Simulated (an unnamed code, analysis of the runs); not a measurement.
# linear Fe chain: one bond drawn out, part 3 of 5

How fast does the current decay across a gap in a linear Fe chain?

unnamed code; DFT RPBE, plane waves, PAW; relaxation of a chain's period (the session's first sound run).

So far, conductance of the junction (G₀): step 4 (transmission between the leads, stretch of the bond -0.2 Å) 2.42.

## 5. Transmission, stretch of the bond 0.3 Å

Level of this step: DFT RPBE, plane waves, PAW; transmission of a junction in a chain (unnamed code).

The bond is now opened by 0.3 Å, the other bonds kept.

The cell differs from the one that the last finished run ended in (c 27.713 → 28.213 Å).

input.yaml

```yaml
crystal:
  lattice:
    - [7.5, 0.0, 0.0]
    - [0.0, 7.5, 0.0]
    - [0.0, 0.0, 28.2133894568]
  atoms:
    - { symbol: Fe, position: [0.5, 0.5, 0.0], spin: 3.05 }
    - { symbol: Fe, position: [0.5, 0.5, 0.082447229], spin: 3.05 }
    - { symbol: Fe, position: [0.5, 0.5, 0.164894458], spin: 3.05 }
    - { symbol: Fe, position: [0.5, 0.5, 0.247341688], spin: 3.05 }
    - { symbol: Fe, position: [0.5, 0.5, 0.329788917], spin: 3.05 }
    - { symbol: Fe, position: [0.5, 0.5, 0.412236146], spin: 3.05 }
    - { symbol: Fe, position: [0.5, 0.5, 0.505316625], spin: 3.05 }
    - { symbol: Fe, position: [0.5, 0.5, 0.587763854], spin: 3.05 }
    - { symbol: Fe, position: [0.5, 0.5, 0.670211083], spin: 3.05 }
    - { symbol: Fe, position: [0.5, 0.5, 0.752658312], spin: 3.05 }
    - { symbol: Fe, position: [0.5, 0.5, 0.835105542], spin: 3.05 }
    - { symbol: Fe, position: [0.5, 0.5, 0.917552771], spin: 3.05 }
magnetization:
  spin_polarized: true
kpoints:
  mp_grid: { grid: [1, 1, 5] }
scf:
  occupations: { method: fermi_dirac, width: 0.05 }
hamiltonian:
  xc: rpbe
output:
  transmission:
    e_range: [-2, 2]
    de: 0.035
    kmesh: [1, 1]
    reduced_basis: true
    leads: [[11, 0]]
  dos: { projected: true, e_range: [-4, 3] }
  write_potential: true
  write_density: true
  volumetric_format: npy
```

The run is started by

```console
$ dft run input.yaml --threads 4 --pin off --max-ram 8192MiB --backend cpu --events-out ev --progress --plain --runs-dir out
```

Numbers of over 12 decimals in the logs are rounded to 6 here.

What it wrote:

```text
[...]
Crystal: 12 atoms, lattice volume = 1587.003 Å³
Basis set: ecut = 420 eV, 31071 PW (Γ)
Bands: 138, of which v1, the nominal top of the filled ones, is band 96 counted from 1 (95 counted from 0)
Symmetry: 16 space group operations
[...]
k-points: 3 of 5
[...]
Starting moments: Σ|m| = 36.6 μB on 12 of 12 sites
[...]
SCF iter   1: F=—  HF=-53779.739797 eV  |F-HF|=—  |Δ(HF+E_count)|=         —  Δρ=3.00e-2 (↑3.00e-2 ↓1.96e-2)  dr2=1.75e1  dr2_m=5.92e0  M=41.575 μB ∫|m|=41.706 μB  β_m=0.30  ethr=3.10e-3  ⟨swp⟩=8.2  Hψ=3357  notcnv=0  defer=19
[...]
SCF iter  17: F=-53788.777263 eV  HF=-53788.777263 eV  |F-HF|=7.73e-8  |Δ(HF+E_count)|=   8.69e-9  Δρ=2.01e-6 (↑2.98e-7 ↓2.01e-6)  dr2=8.48e-8  dr2_m=1.36e-8  M=40.376 μB ∫|m|=40.705 μB  ethr=1.99e-11  ⟨swp⟩=12.5  Hψ=3899  notcnv=0
SCF 1 converged in 17 iterations: F = -53788.777263 eV  dr2 = 8.48e-8
[...]
transmission: 70 of 420 steps passed
transmission: 105 of 420 steps passed
[...]
transmission: 420 of 420 steps passed
Symmetry: 4 space group operations
[...]
Starting moments: Σ|m| = 36.6 μB on 12 of 12 sites; this step starts from the density that it was given
[...]
SCF iter  11: F=-53788.789756 eV  HF=-53788.789756 eV  |F-HF|=1.59e-8  |Δ(HF+E_count)|=  7.28e-12  Δρ=4.85e-7 (↑2.25e-8 ↓4.85e-7)  dr2=1.64e-8  dr2_m=8.32e-10  M=40.385 μB ∫|m|=40.736 μB  ethr=8.66e-12  ⟨swp⟩=1.0  Hψ=1680  notcnv=0
SCF 2 converged in 11 iterations: F = -53788.789756 eV  dr2 = 1.64e-8
[...]
SCF iter   2: F=-53788.789756 eV  HF=-53788.789756 eV  |F-HF|=1.59e-8  |Δ(HF+E_count)|=  3.64e-11  Δρ=4.52e-7 (↑7.37e-8 ↓4.52e-7)  dr2=1.64e-8  dr2_m=5.33e-10  M=40.385 μB ∫|m|=40.736 μB  ethr=8.17e-12  ⟨swp⟩=8.2  Hψ=1663  notcnv=0
SCF 3 converged in 2 iterations: F = -53788.789756 eV  dr2 = 1.64e-8
transmission: 70 of 420 steps passed
transmission: 105 of 420 steps passed
[...]
transmission: 420 of 420 steps passed
Symmetry: 2 space group operations
[...]
SCF iter   4: F=—  HF=-53788.796545 eV  |F-HF|=—  |Δ(HF+E_count)|=   3.54e-1  Δρ=2.60e-3 (↑1.33e-4 ↓2.60e-3)  dr2=3.78e-1  dr2_m=2.30e-2  M=40.387 μB ∫|m|=40.747 μB  ethr=9.10e-7  ⟨swp⟩=1.2  Hψ=2715  notcnv=0
an SCF along what the orbitals of the run's state read of its open shells (or to have them read: on a GPU, or by another smearing), with 14 of the crystal's symmetry operations given up, reached no lower state that the run goes on to. This is no proof of a minimum
[...]
SCF iter   4: F=—  HF=-53788.790953 eV  |F-HF|=—  |Δ(HF+E_count)|=   9.27e-4  Δρ=5.66e-5 (↑3.46e-5 ↓5.66e-5)  dr2=1.27e-4  dr2_m=1.12e-5  M=40.390 μB ∫|m|=40.749 μB  ethr=5.21e-7  ⟨swp⟩=1.0  Hψ=2301  notcnv=0
this SCF's setup event announced max_iter 4: a cap that the engine derives, which gives way to 166 iterations because this look along open shells stands lower than the state that it set out from. From here on the SCF can send more iterations than it announced.
SCF iter   5: F=—  HF=-53788.791169 eV  |F-HF|=—  |Δ(HF+E_count)|=   2.16e-4  Δρ=3.82e-5 (↑1.86e-5 ↓3.82e-5)  dr2=9.68e-5  dr2_m=4.81e-6  M=40.389 μB ∫|m|=40.750 μB  ethr=8.65e-8  ⟨swp⟩=1.0  Hψ=2300  notcnv=0
[...]
SCF iter  14: F=-53788.791195 eV  HF=-53788.791195 eV  |F-HF|=8.13e-9  |Δ(HF+E_count)|=  1.46e-11  Δρ=4.26e-7 (↑8.35e-8 ↓4.26e-7)  dr2=8.47e-9  dr2_m=5.16e-10  M=40.390 μB ∫|m|=40.750 μB  ethr=4.40e-12  ⟨swp⟩=1.0  Hψ=2134  notcnv=0
SCF 4 converged in 14 iterations: F = -53788.791195 eV  dr2 = 8.47e-9
[...]
SCF iter   2: F=-53788.791195 eV  HF=-53788.791195 eV  |F-HF|=6.71e-9  |Δ(HF+E_count)|=  1.46e-11  Δρ=3.59e-7 (↑8.48e-8 ↓3.59e-7)  dr2=6.96e-9  dr2_m=3.01e-10  M=40.390 μB ∫|m|=40.750 μB  ethr=4.41e-12  ⟨swp⟩=9.7  Hψ=1787  notcnv=0
SCF 5 converged in 2 iterations: F = -53788.791195 eV  dr2 = 6.96e-9
transmission: 70 of 420 steps passed
transmission: 105 of 420 steps passed
[...]
transmission: 420 of 420 steps passed
Symmetry: 1 space group operations
k-points: 3 of 5 (time reversal used)
[...]
SCF iter   4: F=—  HF=-53788.791029 eV  |F-HF|=—  |Δ(HF+E_count)|=   5.18e-3  Δρ=4.12e-4 (↑3.31e-5 ↓4.12e-4)  dr2=1.10e-2  dr2_m=6.06e-4  M=40.390 μB ∫|m|=40.750 μB  ethr=5.21e-7  ⟨swp⟩=1.0  Hψ=2390  notcnv=0
[...]
SCF converged after 2 iterations
Stability not told: the SCF's own minimisation came to no verdict on its close; the lowest value that the minimisation read is 3.8e-2 (residual 6.2e-2): no lower mode is shown, and none is ruled out
Magnetization: 40.3896 μB (116.1948 up, 75.8052 down)
Absolute magnetization: 40.7502 μB (∫|ρ↑−ρ↓|, with the PAW one-centre terms)
[...]
Per-site moments (μB) at R_I (Å): [(3.036065, 0.959523), (3.029715, 0.959523), (3.047507, 0.959523), (3.029991, 0.959523), (3.041640, 0.959523), (3.080426, 0.959523), (3.080426, 0.959523), (3.041640, 0.959523), (3.029991, 0.959523), (3.047507, 0.959523), (3.029715, 0.959523), (3.036065, 0.959523)]
Free energy (F): -53788.791195 eV
[...]
Internal energy: -53788.595711 eV  (E = F + TS)
E sigma→0 (E₀):  -53788.693453 eV
Entropy (-TS):   -0.195484 eV (-16.290 meV/atom)
Fermi energy:    -1.746239 eV
[...]
--- Band table (eV; the first three rows and the last of 6) ---
  k-point 0 ↑: bands = [... 92 lower, -4.2741, -4.2625, -4.2429, -4.2162, -3.9153, -3.9123, -3.8257, -3.8079, ... 38 higher]
  k-point 1 ↑: bands = [... 92 lower, -4.2863, -4.2079, -4.2047, -4.1592, -3.9953, -3.8924, -3.8743, -3.8722, ... 38 higher]
  k-point 2 ↑: bands = [... 92 lower, -4.1800, -4.1441, -4.1179, -4.0717, -4.0549, -3.9862, -3.9667, -3.9555, ... 38 higher]
  k-point 2 ↓: bands = [... 92 lower, -1.1940, -1.1718, -1.1593, -1.1447, -1.0515, -1.0459, -1.0136, -0.9447, ... 38 higher]
--- Transmission ---
  basis      : 497 plane waves across, 35 finite elements along
  points     : 1, standing for a mesh of 1 x 1
[...]
filled         : 26.4 meV over the level at which it is neutral
    channels       : 1.000000e0 up, 5.000000e0 down
[...]
junction   : crystal 0 to crystal 0, -0.47 to 25.42 Å
    transmission   : 9.972348e-1 up, 1.426369e0 down
[...]
conductance    : 1.6730e14 S/m² at 300 K (1.6721e14 on every other energy)
[...]
resistance     : 3.9822e-5 Ω µm² beyond half of each lead's own
```

Wall time 30 min (4 threads of Arm Neoverse V1, shared host); peak memory 5.4 GiB.

This step gave:

```yaml
energy_at_zero_smearing: -53788.6935 eV
total_moment: 40.39 μB
absolute_moment: 40.75 μB
transmission_at_the_energy_nearest_the_fermi_level_spin_up: 0.9972
transmission_at_the_energy_nearest_the_fermi_level_spin_down: 1.426
step_of_the_lead_s_hamiltonian: 8.3 meV
conductance_of_the_lead_as_this_run_defines_it: 2.788 G₀
conductance_of_the_junction: 1.215 G₀
```

Table of transmission by energy, zero at the Fermi level:

| energy (eV) | spin up | spin down |
| --- | --- | --- |
| -2.00 | 2.63 | 0.935 |
| -1.90 | 2.58 | 0.938 |
| -1.79 | 2.60 | 0.941 |
| -1.69 | 2.68 | 0.946 |
| -1.65 | 2.69 | 0.948 |
| -1.58 | 2.65 | 0.952 |
| -1.48 | 2.35 | 0.958 |
| -1.37 | 1.80 | 0.964 |
| -1.23 | 0.999 | 0.971 |
| -1.12 | 1.000 | 1.14 |
| -1.02 | 1.000 | 1.63 |
| -0.92 | 1.000 | 2.01 |
| -0.81 | 1.000 | 2.44 |
| -0.70 | 1.000 | 2.66 |
| -0.60 | 0.999 | 2.68 |
| -0.49 | 0.999 | 2.71 |
| -0.39 | 0.999 | 2.88 |
| -0.28 | 0.998 | 2.82 |
| -0.18 | 0.998 | 2.44 |
| -0.07 | 0.997 | 1.92 |
| -0.01 | 0.997 | 1.43 |
| 0.07 | 0.997 | 1.08 |
| 0.17 | 0.997 | 0.997 |
| 0.28 | 0.998 | 1.13 |
| 0.38 | 0.998 | 2.61 |
| 0.48 | 0.999 | 2.81 |
| 0.59 | 0.999 | 3.15 |
| 0.69 | 1.000 | 3.45 |
| 0.80 | 1.000 | 3.80 |
| 0.91 | 1.000 | 4.02 |
| 1.01 | 1.000 | 3.90 |
| 1.11 | 1.000 | 3.63 |
| 1.22 | 1.000 | 3.57 |
| 1.36 | 0.999 | 3.48 |
| 1.47 | 2.80 | 3.39 |
| 1.57 | 2.86 | 3.16 |
| 1.68 | 2.92 | 1.39 |
| 1.78 | 2.94 | 0.996 |
| 1.89 | 2.96 | 0.993 |
| 1.99 | 2.96 | 2.87 |

Projected DOS an atom over height of the atomic layer and energy from the Fermi level. Layers: Fe Fe Fe Fe Fe Fe Fe Fe Fe Fe Fe Fe (hydrogen named only where alone); broadened by a Gaussian of 0.15 eV, since few k-points sample the long cell.

Values in states/eV, 22 rows by 12 columns, each cell a mean:
```
1.06 1.02 1.08 1.19 1.01 1.01 1.19 1.08 1.02 1.06 1.01 1.01
1.45 1.52 1.47 1.76 1.45 1.45 1.76 1.47 1.52 1.45 1.52 1.52
1.98 1.95 1.89 2.27 2.25 2.25 2.27 1.89 1.95 1.98 2.13 2.13
2.87 2.40 2.69 2.46 3.15 3.15 2.46 2.69 2.40 2.87 2.57 2.57
2.91 2.84 3.03 2.58 3.08 3.08 2.58 3.03 2.84 2.91 2.78 2.78
2.04 2.62 2.10 2.22 2.10 2.10 2.22 2.10 2.62 2.04 2.21 2.21
1.96 1.96 1.84 2.05 1.89 1.89 2.05 1.84 1.96 1.96 1.91 1.91
1.56 1.51 1.70 1.53 1.76 1.76 1.53 1.70 1.51 1.56 1.59 1.59
1.23 1.31 1.13 1.26 1.57 1.57 1.26 1.13 1.31 1.23 1.26 1.26
1.34 1.26 1.38 1.53 1.44 1.44 1.53 1.38 1.26 1.34 1.37 1.37
1.86 1.83 1.91 1.47 1.03 1.03 1.47 1.91 1.83 1.86 1.86 1.86
1.95 1.85 2.08 1.75 1.09 1.09 1.75 2.08 1.85 1.95 1.85 1.85
1.51 1.32 1.73 2.04 1.41 1.41 2.04 1.73 1.32 1.51 1.59 1.59
1.56 1.25 1.05 1.54 1.61 1.61 1.54 1.05 1.25 1.56 1.24 1.24
1.23 1.51 1.25 1.15 1.94 1.94 1.15 1.25 1.51 1.23 1.38 1.38
1.75 1.70 1.80 1.60 2.37 2.37 1.60 1.80 1.70 1.75 1.81 1.81
2.63 2.78 2.49 2.81 2.52 2.52 2.81 2.49 2.78 2.63 2.75 2.75
3.55 3.89 3.55 3.82 2.82 2.82 3.82 3.55 3.89 3.55 3.61 3.61
4.43 4.21 4.53 4.25 4.74 4.74 4.25 4.53 4.21 4.43 4.32 4.32
2.90 3.08 3.12 2.77 3.48 3.48 2.77 3.12 3.08 2.90 2.99 2.99
0.81 0.90 0.78 0.73 0.81 0.81 0.73 0.78 0.90 0.81 0.80 0.80
0.33 0.26 0.15 0.27 0.35 0.35 0.27 0.15 0.26 0.33 0.19 0.19
```
Columns: height of the atomic layer (Å) from 2.33 to 28.2 (not evenly spaced); rows upwards: energy from the Fermi level (eV) from -3.98 to 1.47.

Site moment by atom:

| atom | site moment (μB) |
| --- | --- |
| Fe1 | 3.04 |
| Fe2 | 3.03 |
| Fe3 | 3.05 |
| Fe4 | 3.03 |
| Fe5 | 3.04 |
| Fe6 | 3.08 |
| Fe7 | 3.08 |
| Fe8 | 3.04 |
| Fe9 | 3.03 |
| Fe10 | 3.05 |
| Fe11 | 3.03 |
| Fe12 | 3.04 |

The conductance is 1.21 G₀, with 1 spin-up and 5 spin-down channels open in the lead. The conductance is 0.50 times that of the last run that gave one. The lead's Hamiltonian steps by 8.3 meV, which the program lets pass, though it counts in the error estimate. The largest term of the program's error estimate is 6 %.

## 6. Landauer integrals

This step: Landauer integrals over the computed T(E), interpolated linearly between its energies (analysis of the runs above).

Conductance and thermopower are moments of T(E) over the thermal window; sliding the window along E stands for a gate that leaves T(E) rigid.

Numbers from this step:

```
conductance at 300 K, interpolated from T(E) : 1.217 G₀
thermopower at 300 K                         : 16.44 μV/K
Lorenz number over L0                        : 1.029
spin polarisation of the transmission        : -16.90 %
```

T(E) held rigid; rough near sharp steps of T(E). Table of conductance at 300 K by shift of the leads' level:

| shift of the leads' level (eV) | conductance at 300 K (G₀) |
| --- | --- |
| -1.6 | 1.80 |
| -1.4 | 1.46 |
| -1.2 | 1.01 |
| -1.0 | 1.35 |
| -0.8 | 1.73 |
| -0.6 | 1.84 |
| -0.4 | 1.70 |
| -0.2 | 1.76 |
| 0.0 | 1.22 |
| 0.2 | 1.02 |
| 0.4 | 1.76 |
| 0.6 | 2.07 |
| 0.8 | 2.40 |
| 1.0 | 2.43 |
| 1.2 | 2.29 |
| 1.4 | 2.84 |
| 1.6 | 2.77 |

T(E) held rigid; rough near sharp steps of T(E). Thermopower at 300 K against shift of the leads' level:

| shift of the leads' level (eV) | thermopower at 300 K (μV/K) |
| --- | --- |
| -1.65 | 0.271 |
| -1.55 | 4.65 |
| -1.40 | 13.1 |
| -1.30 | 16.5 |
| -1.20 | 0.914 |
| -1.10 | -13.4 |
| -0.95 | -9.74 |
| -0.85 | -8.28 |
| -0.75 | -3.97 |
| -0.65 | -0.576 |
| -0.50 | 6.22 |
| -0.40 | -11.5 |
| -0.30 | 0.843 |
| -0.15 | 8.85 |
| -0.05 | 18.0 |
| 0.05 | 12.7 |
| 0.15 | 0.680 |
| 0.30 | -28.3 |
| 0.40 | -11.1 |
| 0.50 | -7.47 |
| 0.65 | -5.43 |
| 0.75 | -5.38 |
| 0.85 | -2.83 |
| 0.95 | 1.64 |
| 1.10 | 1.78 |
| 1.20 | 0.776 |
| 1.30 | -5.33 |
| 1.40 | -15.3 |
| 1.55 | 6.64 |
| 1.65 | 18.9 |

The two levels move by half the bias each and T(E) is held rigid. The current from the zero-bias T(E) by bias:

| bias (V) | current from the zero-bias T(E) (μA) |
| --- | --- |
| 0.000 | 0 |
| 0.100 | 9.48 |
| 0.200 | 19.3 |
| 0.300 | 29.4 |
| 0.400 | 40.0 |
| 0.500 | 51.0 |
| 0.600 | 62.7 |
| 0.700 | 75.5 |
| 0.800 | 88.9 |
| 0.900 | 102 |
| 1.000 | 116 |
| 1.100 | 131 |
| 1.200 | 146 |
| 1.300 | 161 |
| 1.400 | 177 |
| 1.500 | 193 |
| 1.600 | 209 |
| 1.700 | 225 |
| 1.800 | 240 |
| 1.900 | 256 |
| 2.000 | 271 |

By hand, Mott's formula: S = −(π²k²T/3e) d ln T/dE, and π²k²T/3e = 7.33 μV/K × eV at 300 K. The computed T is 2.92 at -0.075 eV and 2.08 at +0.065 eV (both spins added), so d ln T/dE ≈ -2.42 per eV and S ≈ 17.7 μV/K, against 16.4 from the integrals.

The thermopower is 16.4 μV/K. The Lorenz ratio is 1.03, where the Wiedemann-Franz law gives 1. Moving the level by up to 0.1 eV either way gives 6.5 to 18 μV/K.

## 7. Transmission, stretch of the bond 0.7 Å

This step: DFT RPBE, plane waves, PAW; transmission of a junction in a chain (unnamed code).

The bond is now opened by 0.7 Å, the other bonds kept.

The cell differs from the one that the last finished run ended in (c 28.213 → 28.613 Å).

input.yaml, the sections that differ from step 5:

```yaml
crystal:
  lattice:
    - [7.5, 0.0, 0.0]
    - [0.0, 7.5, 0.0]
    - [0.0, 0.0, 28.6133894568]
  atoms:
    - { symbol: Fe, position: [0.5, 0.5, 0.0], spin: 3.05 }
    - { symbol: Fe, position: [0.5, 0.5, 0.081294661], spin: 3.05 }
    - { symbol: Fe, position: [0.5, 0.5, 0.162589321], spin: 3.05 }
    - { symbol: Fe, position: [0.5, 0.5, 0.243883982], spin: 3.05 }
    - { symbol: Fe, position: [0.5, 0.5, 0.325178643], spin: 3.05 }
    - { symbol: Fe, position: [0.5, 0.5, 0.406473304], spin: 3.05 }
    - { symbol: Fe, position: [0.5, 0.5, 0.512232036], spin: 3.05 }
    - { symbol: Fe, position: [0.5, 0.5, 0.593526696], spin: 3.05 }
    - { symbol: Fe, position: [0.5, 0.5, 0.674821357], spin: 3.05 }
    - { symbol: Fe, position: [0.5, 0.5, 0.756116018], spin: 3.05 }
    - { symbol: Fe, position: [0.5, 0.5, 0.837410679], spin: 3.05 }
    - { symbol: Fe, position: [0.5, 0.5, 0.918705339], spin: 3.05 }
# magnetization, kpoints, scf, hamiltonian, output: as in step 5
```

What it wrote:

```text
[...]
Crystal: 12 atoms, lattice volume = 1609.503 Å³
Basis set: ecut = 420 eV, 31471 PW (Γ)
Bands: 138, of which v1, the nominal top of the filled ones, is band 96 counted from 1 (95 counted from 0)
Symmetry: 16 space group operations
[...]
k-points: 3 of 5
[...]
Starting moments: Σ|m| = 36.6 μB on 12 of 12 sites
[...]
filled         : 25.2 meV over the level at which it is neutral
    channels       : 1.000000e0 up, 5.000000e0 down
[...]
junction   : crystal 0 to crystal 0, -0.47 to 25.82 Å
    transmission   : 9.517243e-1 up, 1.151878e0 down
[...]
conductance    : 1.4431e14 S/m² at 300 K (1.4482e14 on every other energy)
[...]
resistance     : 6.8004e-4 Ω µm² beyond half of each lead's own
[key lines of the parts left out:]
SCF converged after 3 iterations
Magnetization: 40.4191 μB (116.2096 up, 75.7904 down)
Free energy (F): -53788.572822 eV
Fermi energy:    -1.770760 eV
```

It took 24 min on 4 threads; peak memory 5.4 GiB; 1.6 h of CPU time.

The transmission by energy, zero at the Fermi level:

| energy (eV) | spin up | spin down |
| --- | --- | --- |
| -2.000 | 1.40 | 0.648 |
| -1.790 | 1.43 | 0.672 |
| -1.650 | 1.46 | 0.697 |
| -1.615 | 1.45 | 0.704 |
| -1.405 | 1.18 | 0.753 |
| -1.195 | 0.966 | 0.802 |
| -0.985 | 0.973 | 0.959 |
| -0.810 | 0.974 | 1.25 |
| -0.600 | 0.969 | 1.72 |
| -0.390 | 0.960 | 1.62 |
| -0.215 | 0.954 | 1.37 |
| -0.005 | 0.952 | 1.15 |
| 0.205 | 0.957 | 1.21 |
| 0.415 | 0.967 | 1.36 |
| 0.555 | 0.975 | 1.84 |
| 0.590 | 0.977 | 1.75 |
| 0.800 | 0.987 | 2.13 |
| 1.010 | 0.994 | 2.45 |
| 1.185 | 0.997 | 2.39 |
| 1.395 | 1.08 | 2.33 |
| 1.605 | 2.25 | 1.87 |
| 1.815 | 2.58 | 0.996 |

The conductance is 1.05 G₀, with 1 spin-up and 5 spin-down channels open in the lead. The conductance is 0.86 times that of the last run that gave one. The lead's Hamiltonian steps by 17.4 meV, which the program lets pass, though it counts in the error estimate. The largest term of the program's error estimate is 16 %.

## 8. Transmission between the leads, stretch of the bond 1.2 Å

The bond is now opened by 1.2 Å, the other bonds kept.

The cell differs from the one that the last finished run ended in (c 28.613 → 29.113 Å).

input.yaml, the sections that differ from step 7:

```yaml
crystal:
  lattice:
    - [7.5, 0.0, 0.0]
    - [0.0, 7.5, 0.0]
    - [0.0, 0.0, 29.1133894568]
  atoms:
    - { symbol: Fe, position: [0.5, 0.5, 0.0], spin: 3.05 }
    - { symbol: Fe, position: [0.5, 0.5, 0.079898488], spin: 3.05 }
    - { symbol: Fe, position: [0.5, 0.5, 0.159796975], spin: 3.05 }
    - { symbol: Fe, position: [0.5, 0.5, 0.239695463], spin: 3.05 }
    - { symbol: Fe, position: [0.5, 0.5, 0.319593951], spin: 3.05 }
    - { symbol: Fe, position: [0.5, 0.5, 0.399492438], spin: 3.05 }
    - { symbol: Fe, position: [0.5, 0.5, 0.520609074], spin: 3.05 }
    - { symbol: Fe, position: [0.5, 0.5, 0.600507562], spin: 3.05 }
    - { symbol: Fe, position: [0.5, 0.5, 0.680406049], spin: 3.05 }
    - { symbol: Fe, position: [0.5, 0.5, 0.760304537], spin: 3.05 }
    - { symbol: Fe, position: [0.5, 0.5, 0.840203025], spin: 3.05 }
    - { symbol: Fe, position: [0.5, 0.5, 0.920101512], spin: 3.05 }
# magnetization, kpoints, scf, hamiltonian, output: as in step 7
```

What it wrote:

```text
[...]
Crystal: 12 atoms, lattice volume = 1637.628 Å³
Basis set: ecut = 420 eV, 32033 PW (Γ)
Bands: 138, of which v1, the nominal top of the filled ones, is band 96 counted from 1 (95 counted from 0)
Symmetry: 16 space group operations
[...]
k-points: 3 of 5
[...]
Starting moments: Σ|m| = 36.6 μB on 12 of 12 sites
[...]
filled         : 31.0 meV over the level at which it is neutral
    channels       : 1.000000e0 up, 5.000000e0 down
[...]
junction   : crystal 0 to crystal 0, -0.47 to 26.32 Å
    transmission   : 7.800994e-1 up, 7.466529e-1 down
[...]
conductance    : 1.0655e14 S/m² at 300 K (1.0634e14 on every other energy)
[...]
resistance     : 3.2262e-3 Ω µm² beyond half of each lead's own
[key lines of the parts left out:]
SCF converged after 3 iterations
Magnetization: 40.4245 μB (116.2123 up, 75.7877 down)
Free energy (F): -53788.301800 eV
Fermi energy:    -1.801713 eV
```

Wall time 38 min (4 threads); peak memory 5.6 GiB; 2.5 h of CPU time.

Table of transmission by energy, zero at the Fermi level:

| energy (eV) | spin up | spin down |
| --- | --- | --- |
| -2.00 | 0.734 | 0.267 |
| -1.90 | 0.783 | 0.278 |
| -1.79 | 0.804 | 0.290 |
| -1.69 | 0.831 | 0.306 |
| -1.58 | 0.863 | 0.326 |
| -1.48 | 0.866 | 0.350 |
| -1.37 | 0.834 | 0.377 |
| -1.23 | 0.811 | 0.416 |
| -1.12 | 0.823 | 0.448 |
| -1.02 | 0.831 | 0.487 |
| -0.92 | 0.833 | 0.525 |
| -0.81 | 0.829 | 0.578 |
| -0.70 | 0.821 | 0.655 |
| -0.60 | 0.810 | 0.726 |
| -0.49 | 0.798 | 0.823 |
| -0.39 | 0.788 | 0.843 |
| -0.28 | 0.780 | 0.846 |
| -0.18 | 0.776 | 0.865 |
| -0.07 | 0.777 | 0.832 |
| -0.01 | 0.780 | 0.747 |
| 0.07 | 0.785 | 0.769 |
| 0.17 | 0.797 | 0.775 |
| 0.28 | 0.813 | 0.830 |
| 0.38 | 0.831 | 0.920 |
| 0.48 | 0.851 | 1.18 |
| 0.59 | 0.871 | 1.10 |
| 0.69 | 0.890 | 1.13 |
| 0.80 | 0.907 | 1.23 |
| 0.91 | 0.923 | 1.30 |
| 1.01 | 0.936 | 1.34 |
| 1.11 | 0.948 | 1.37 |
| 1.22 | 0.957 | 1.39 |
| 1.36 | 0.968 | 1.45 |
| 1.47 | 1.34 | 1.51 |
| 1.57 | 1.43 | 1.60 |
| 1.68 | 1.61 | 1.01 |
| 1.78 | 1.80 | 0.990 |
| 1.89 | 1.94 | 1.000 |
| 1.99 | 2.03 | 1.54 |

The conductance is 0.774 G₀, with 1 spin-up and 5 spin-down channels open in the lead. The conductance is 0.74 times that of the last run that gave one. The lead's Hamiltonian steps by 20.8 meV, which the program lets pass, though it counts in the error estimate.

(Part 3 of 5 ends here.)

[Logs are printed without paths, hosts, clocks, repeated set-up lines and the standing remarks that a program may print on its own settings, such as how far it seeks lower states.]

[Hosts, paths, dates, database ids (printed as entryN), source tags and the programs' standing remarks are cut or masked in the printed files.]
